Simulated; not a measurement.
The crystal is YAs (honeycomb monolayer).

The cell holds 2 atoms: 1 Y and 1 As. Cell: a = 4.699 Å, b = 4.699 Å, c = 23.200 Å, α = 90.0°, β = 90.0°, γ = 120.0°. Vacuum lies along c.

```
Y As
1.0
     4.69854    0.00000    0.00000
    -2.34927    4.06905    0.00000
     0.00000    0.00000   23.20000
Y As
1 1
Cartesian
  0.0000 2.7127 11.5993
  2.3493 1.3564 11.6007
```

The structure was relaxed with PBE. The runs that relaxed it are not among those shown. PAW set soft_2, made with PBE.

Gaps computed with an electronic-structure code without a self-energy: PBE 1.67 eV, PBE+SOC 1.66 eV and HSE06 2.51 eV.

What gap should G0W0 on PBE give (6×6×1 mesh, 589 empty bands, screening to 70 eV, default PAW files)?

About 3.05 eV: on its mesh the run moves the gap from 1.67 eV by +1.38 eV. Among the scalar-relativistic levels given, HSE06 is nearest (−0.54 eV). Bands and cutoff are finite, so the gap is not at the basis limit. The miss can reach some tenths of an eV and take either sign; the mesh is an error of its own. The mesh in the plane is coarse for a sheet; gap and any exciton binding can still move on denser ones. The many-body steps are scalar-relativistic: spin-orbit coupling is not in them.

Measured cost of this study's runs, whether or not they are used above (YAs, 2 atoms, cutoff 420 eV), all on 8 threads of Arm Neoverse V1, shared host:

| run | level | k-mesh | empty bands | screening cutoff | frequencies | wall time |
| --- | --- | --- | --- | --- | --- | --- |
| SCF and bands | PBE | 6×6×1 | – | – | – | 2.3 s |
| G0W0 | PBE | 6×6×1 | 589 | 70 eV | contour deformation | 4.4 min |
| SCF and bands | HSE06 | 3×3×1 | – | – | – | 15 s |
| SCF and bands | PBE, spin-orbit | 6×6×1 | – | – | – | 14 s |

[Paths, hosts, dates, memory and timing lines, banners, echoed tables and standing remarks are left out of the program output.]

[Logs are printed without paths, hosts, clocks, repeated set-up lines and the standing remarks that a program may print on its own settings, such as how far it seeks lower states.]

[Runs of the session that timed out or met a known fault of the program may be left out.]

[Cells called generated may have been cut or substituted from an entry of the Crystallography Open Database or the Materials Project.]

[Hosts, paths, dates, database ids (printed as entryN), source tags and the programs' standing remarks are cut or masked in the printed files.]
